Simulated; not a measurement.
# Simulated STM of Pd(511), part 4 of 4

What would an STM show on Pd(511) at several biases?

Plane-wave DFT, PBE-D3(BJ), built-in PAW (the session's first sound run).

So far, work function, upper face (eV): step 2 (relaxing the slab, PBE D3(BJ)) 5.00; step 3 (images and spectra, PBE D3(BJ)) 5.01; step 4 (another functional: hamiltonian.xc = "r2scan") 5.00; step 5 (another functional: hamiltonian.xc = "lda") 5.42.

**6. The same run with other settings**

This step: plane-wave DFT, PBE-D3(BJ), built-in PAW; Tersoff-Hamann images.

A run with a changed input: it repeats the earlier run that gave the images with kpoints.mp_grid.grid from [22, 8, 1] to [6, 2, 1]; its output block differs too.

Contents of input.yaml:

```yaml
crystal:
  lattice:
    - [2.75064538, 0.0, 0.0]
    - [-1.37532269, 7.14638632, 0.0]
    - [0.0, 0.0, 24.4863084905]
  atoms:
    - { symbol: Pd, position: [0.555555555, 0.11111111, 0.3471327662] }
    - { symbol: Pd, position: [0.74074074, 0.48148148, 0.3777062129] }
    - { symbol: Pd, position: [0.925925925, 0.85185185, 0.4082796597] }
    - { symbol: Pd, position: [0.1111504111, 0.2226629533, 0.4393293644] }
    - { symbol: Pd, position: [0.2979960678, 0.5952288183, 0.4693340656] }
    - { symbol: Pd, position: [0.4841703612, 0.9674720236, 0.5016053182] }
    - { symbol: Pd, position: [0.6675443454, 0.3342028295, 0.5313864183] }
    - { symbol: Pd, position: [0.8544046378, 0.7067132034, 0.5602768121] }
    - { symbol: Pd, position: [0.0429733282, 0.084299635, 0.5962766156] }
    - { symbol: Pd, position: [0.2251703197, 0.4485803068, 0.6232561596] }
    - { symbol: Pd, position: [0.4075044514, 0.8129025099, 0.6509239334] }
kpoints:
  mp_grid: { grid: [6, 2, 1] }
hamiltonian:
  xc: pbe
  dispersion: d3bj
scf:
  occupations: { method: fermi_dirac, width: 0.05 }
  convergence: { dr2_threshold: 1.0e-09 }
  n_extra_bands: 23
efield:
  axis: 3
  dipole_correction: true
  ramp_position: 0.97
  ramp_width: 0.06
output:
  band_densities: [{ e_range: [-0.7, 0] }, { e_range: [0, 0.7] }]
  write_potential: true
  write_density: true
  volumetric_format: npy
```

Launch:

```
dft run input.yaml --threads 4 --pin off --max-ram 6144MiB --backend cpu --events-out ev --progress --plain --runs-dir out
```

Numbers of over 12 decimals in the logs are rounded to 6 here.

What it wrote:

```text
[...]
Crystal: 11 atoms, lattice volume = 481.332 Å³
Basis set: ecut = 420 eV, 9431 PW (Γ)
Bands: 122, of which v1, the nominal top of the filled ones, is band 99 counted from 1 (98 counted from 0)
Symmetry: 1 space group operations
[...]
k-points: 8 of 12 (time reversal used)
[...]
SCF iter   1: F=—  HF=-76702.711761 eV  |F-HF|=—  |Δ(HF+E_count)|=         —  Δρ=1.02e-2  dr2=2.66e0  ethr=1.77e-3  p=-0.005 e·Å  D=-1.98e-3 V/Å  ΔV_dip=0.05 eV  dr2_dipole=4.12e-3  V_vac-E_F(+/−)=4.74/4.70 eV  ⟨swp⟩=8.0  Hψ=4292  notcnv=0  defer=37
[...]
SCF iter  16: F=-76702.625126 eV  HF=-76702.625126 eV  |F-HF|=3.06e-10  |Δ(HF+E_count)|=  1.31e-10  Δρ=1.78e-7  dr2=4.95e-10  ethr=1.00e-12  p=-0.004 e·Å  D=-1.46e-3 V/Å  ΔV_dip=0.04 eV  dr2_dipole=2.57e-11  V_vac-E_F(+/−)=5.04/5.00 eV  ⟨swp⟩=14.2  Hψ=3638  notcnv=0
SCF 1 converged in 16 iterations: F = -76702.625126 eV  dr2 = 4.95e-10
[...]
SCF converged after 16 iterations
Free energy (F): -76702.625126 eV
[...]
Internal energy: -76702.406025 eV  (E = F + TS)
E sigma→0 (E₀):  -76702.515575 eV
Entropy (-TS):   -0.219101 eV (-19.918 meV/atom)
Fermi energy:    3.339352 eV
Dipole field:    D = -0.001454 V/Å  (p = -0.003869 e·Å, saw-weighted, corrected)
Work function:   Φ+ = 5.0381 eV   Φ− = 5.0025 eV
[...]
--- Band table (eV; the first three rows and the last of 8) ---
  k-point 0: bands = [... 95 lower, 2.9550, 3.0122, 3.0753, 3.2140, 3.3463, 3.3694, 3.4202, 3.4340, ... 19 higher]
  k-point 1: bands = [... 95 lower, 3.0206, 3.1337, 3.1489, 3.2542, 3.2603, 3.2690, 3.3502, 3.3813, ... 19 higher]
  k-point 2: bands = [... 95 lower, 2.8550, 2.9692, 3.0117, 3.2303, 3.3721, 3.4276, 3.5164, 3.5432, ... 19 higher]
  k-point 7: bands = [... 95 lower, 3.4397, 3.5191, 3.7145, 3.7680, 5.1992, 5.7979, 6.0125, 6.4273, ... 19 higher]
--- Band densities, each state counted as filled ---
  window                                       electrons  max residual (eV)  cut levels
  e_range: [-0.7, 0]                           18.000000             2.6e-6           0
  e_range: [0, 0.7]                             6.500000             9.4e-6           0
```

Elapsed: 21 s, on 4 threads of AMD EPYC 7R43, shared host; peak memory 1.5 GiB; 76 s of CPU time.

```tsv
quantity	this run	earlier run	difference
work function, upper face (eV)	5.038	5.011	0.027
work function, lower face (eV)	5.003	4.972	0.031
dipole along the normal (e·Å)	-0.003869	-0.004306	4.4e-4
decay constant at -0.7 V (Å⁻¹)	1.264	1.259	0.0043
corrugation at -0.7 V, setpoint from 3 Å (Å)	0.9214	0.9229	-0.0015
decay constant at +0.7 V (Å⁻¹)	1.188	1.168	0.020
corrugation at +0.7 V, setpoint from 3 Å (Å)	0.8632	0.8974	-0.034
```

What moves beyond 0.01 in its unit (for the dipole 0.5 % and 5e-5 e·Å, for corrugations under 0.1 Å a tenth of their size): dipole along the normal (+0.000438 e·Å), corrugation at +0.7 V, setpoint from 3 Å (-0.0342 Å), work function, lower face (+0.0309 eV), work function, upper face (+0.0268 eV) and decay constant at +0.7 V (+0.0202 Å⁻¹).

The change shows in the results, which are not taken further.

**7. Varying the input**

Another changed input: it repeats the earlier run that gave the images with kpoints.mp_grid.grid from [22, 8, 1] to [7, 3, 1]; its output block differs too.

input.yaml: that of step 6 with these lines changed.

```diff
@@ -18,3 +18,3 @@
 kpoints:
-  mp_grid: { grid: [6, 2, 1] }
+  mp_grid: { grid: [7, 3, 1] }
 hamiltonian:
```

What it wrote:

```text
[...]
Crystal: 11 atoms, lattice volume = 481.332 Å³
Basis set: ecut = 420 eV, 9431 PW (Γ)
Bands: 122, of which v1, the nominal top of the filled ones, is band 99 counted from 1 (98 counted from 0)
Symmetry: 1 space group operations
[...]
k-points: 11 of 21 (time reversal used)
[...]
SCF iter   1: F=—  HF=-76702.850587 eV  |F-HF|=—  |Δ(HF+E_count)|=         —  Δρ=9.31e-3  dr2=2.15e0  ethr=1.77e-3  p=-0.005 e·Å  D=-1.98e-3 V/Å  ΔV_dip=0.05 eV  dr2_dipole=2.60e-3  V_vac-E_F(+/−)=4.74/4.69 eV  ⟨swp⟩=8.2  Hψ=5935  notcnv=0  defer=55
[...]
SCF iter  16: F=-76702.785260 eV  HF=-76702.785260 eV  |F-HF|=5.09e-10  |Δ(HF+E_count)|=  7.57e-10  Δρ=2.33e-7  dr2=7.41e-10  ethr=1.00e-12  p=-0.005 e·Å  D=-1.72e-3 V/Å  ΔV_dip=0.04 eV  dr2_dipole=2.61e-11  V_vac-E_F(+/−)=4.97/4.93 eV  ⟨swp⟩=16.3  Hψ=5660  notcnv=0
SCF 1 converged in 16 iterations: F = -76702.785260 eV  dr2 = 7.41e-10
[...]
SCF converged after 16 iterations
Free energy (F): -76702.785260 eV
[...]
Internal energy: -76702.577561 eV  (E = F + TS)
E sigma→0 (E₀):  -76702.681410 eV
Entropy (-TS):   -0.207699 eV (-18.882 meV/atom)
Fermi energy:    3.395843 eV
Dipole field:    D = -0.001719 V/Å  (p = -0.004572 e·Å, saw-weighted, corrected)
Work function:   Φ+ = 4.9684 eV   Φ− = 4.9263 eV
[...]
--- Band table (eV; the first three rows and the last of 11) ---
  k-point 0: bands = [... 95 lower, 3.0065, 3.0528, 3.1230, 3.2621, 3.3994, 3.4189, 3.4733, 3.4908, ... 19 higher]
  k-point 1: bands = [... 95 lower, 2.9838, 3.0482, 3.2218, 3.2637, 3.3156, 3.3385, 3.3460, 3.4430, ... 19 higher]
  k-point 2: bands = [... 95 lower, 2.9098, 2.9890, 3.0669, 3.2920, 3.4224, 3.4552, 3.4858, 3.5605, ... 19 higher]
  k-point 10: bands = [... 95 lower, 3.3701, 3.4526, 3.6629, 3.6905, 4.3334, 4.5799, 5.6852, 5.8305, ... 19 higher]
--- Band densities, each state counted as filled ---
  window                                       electrons  max residual (eV)  cut levels
  e_range: [-0.7, 0]                           18.476190             2.4e-6           0
  e_range: [0, 0.7]                             6.190476             1.9e-5           0
```

Run time: 34 s. Hardware: 4 threads; peak memory 1.7 GiB; 2.2 min of CPU time.

```tsv
quantity	this run	earlier run	difference
work function, upper face (eV)	4.968	5.011	-0.043
work function, lower face (eV)	4.926	4.972	-0.045
dipole along the normal (e·Å)	-0.004572	-0.004306	-2.7e-4
decay constant at -0.7 V (Å⁻¹)	1.273	1.259	0.013
corrugation at -0.7 V, setpoint from 3 Å (Å)	0.9277	0.9229	0.0049
decay constant at +0.7 V (Å⁻¹)	1.170	1.168	0.0023
corrugation at +0.7 V, setpoint from 3 Å (Å)	0.8460	0.8974	-0.051
```

What moves beyond 0.01 in its unit (for the dipole 0.5 % and 5e-5 e·Å, for corrugations under 0.1 Å a tenth of their size): dipole along the normal (-0.000265 e·Å), corrugation at +0.7 V, setpoint from 3 Å (-0.0514 Å), work function, lower face (-0.0453 eV), work function, upper face (-0.0429 eV) and decay constant at -0.7 V (+0.0133 Å⁻¹).

The change shows in the results, which are not taken further.

**8. Outcome**

```yaml
work_function: 5.01 eV
filled_states_sample_bias_minus_0p2_v_setpoint_the_mean_density_at_3_a: corrugation 1.0 Å, highest over Pd
filled_states_sample_bias_minus_0p2_v_setpoint_the_mean_density_at_5_a: corrugation 0.65 Å, highest over Pd
filled_states_sample_bias_minus_0p7_v_setpoint_the_mean_density_at_3_a: corrugation 0.92 Å, highest over Pd
filled_states_sample_bias_minus_0p7_v_setpoint_the_mean_density_at_5_a: corrugation 0.55 Å, highest over Pd
filled_states_sample_bias_minus_1p5_v_setpoint_the_mean_density_at_3_a: corrugation 0.92 Å, highest over Pd
filled_states_sample_bias_minus_1p5_v_setpoint_the_mean_density_at_5_a: corrugation 0.56 Å, highest over Pd
empty_states_sample_bias_plus_0p2_v_setpoint_the_mean_density_at_3_a: corrugation 0.91 Å, highest over Pd
empty_states_sample_bias_plus_0p2_v_setpoint_the_mean_density_at_5_a: corrugation 0.59 Å, highest over Pd
empty_states_sample_bias_plus_0p7_v_setpoint_the_mean_density_at_3_a: corrugation 0.90 Å, highest over Pd
empty_states_sample_bias_plus_0p7_v_setpoint_the_mean_density_at_5_a: corrugation 0.61 Å, highest over Pd
empty_states_sample_bias_plus_1p5_v_setpoint_the_mean_density_at_3_a: corrugation 0.88 Å, highest over Pd
empty_states_sample_bias_plus_1p5_v_setpoint_the_mean_density_at_5_a: corrugation 0.52 Å, highest over Pd
```

The bright spots lie over Pd in the filled states and over Pd in the empty states, with corrugations from 0.52 to 1.0 Å. Between 3 and 5 Å the density falls as exp(−2κz) with κ from 1.07 to 1.29 Å⁻¹, so the current drops by a factor of 8.5 to 13 per ångström. On this stepped face the corrugation is mostly the profile of the step. The Tersoff-Hamann model takes an s-wave tip and leaves out forces between tip and sample. The in-plane cell was held at the value typed in, not relaxed. Spin-orbit coupling is left out, which matters for the bands of elements this heavy.

[Logs are printed without paths, hosts, clocks, repeated set-up lines and the standing remarks that a program may print on its own settings, such as how far it seeks lower states.]

[Hosts, paths, dates, database ids (printed as entryN), source tags and the programs' standing remarks are cut or masked in the printed files.]
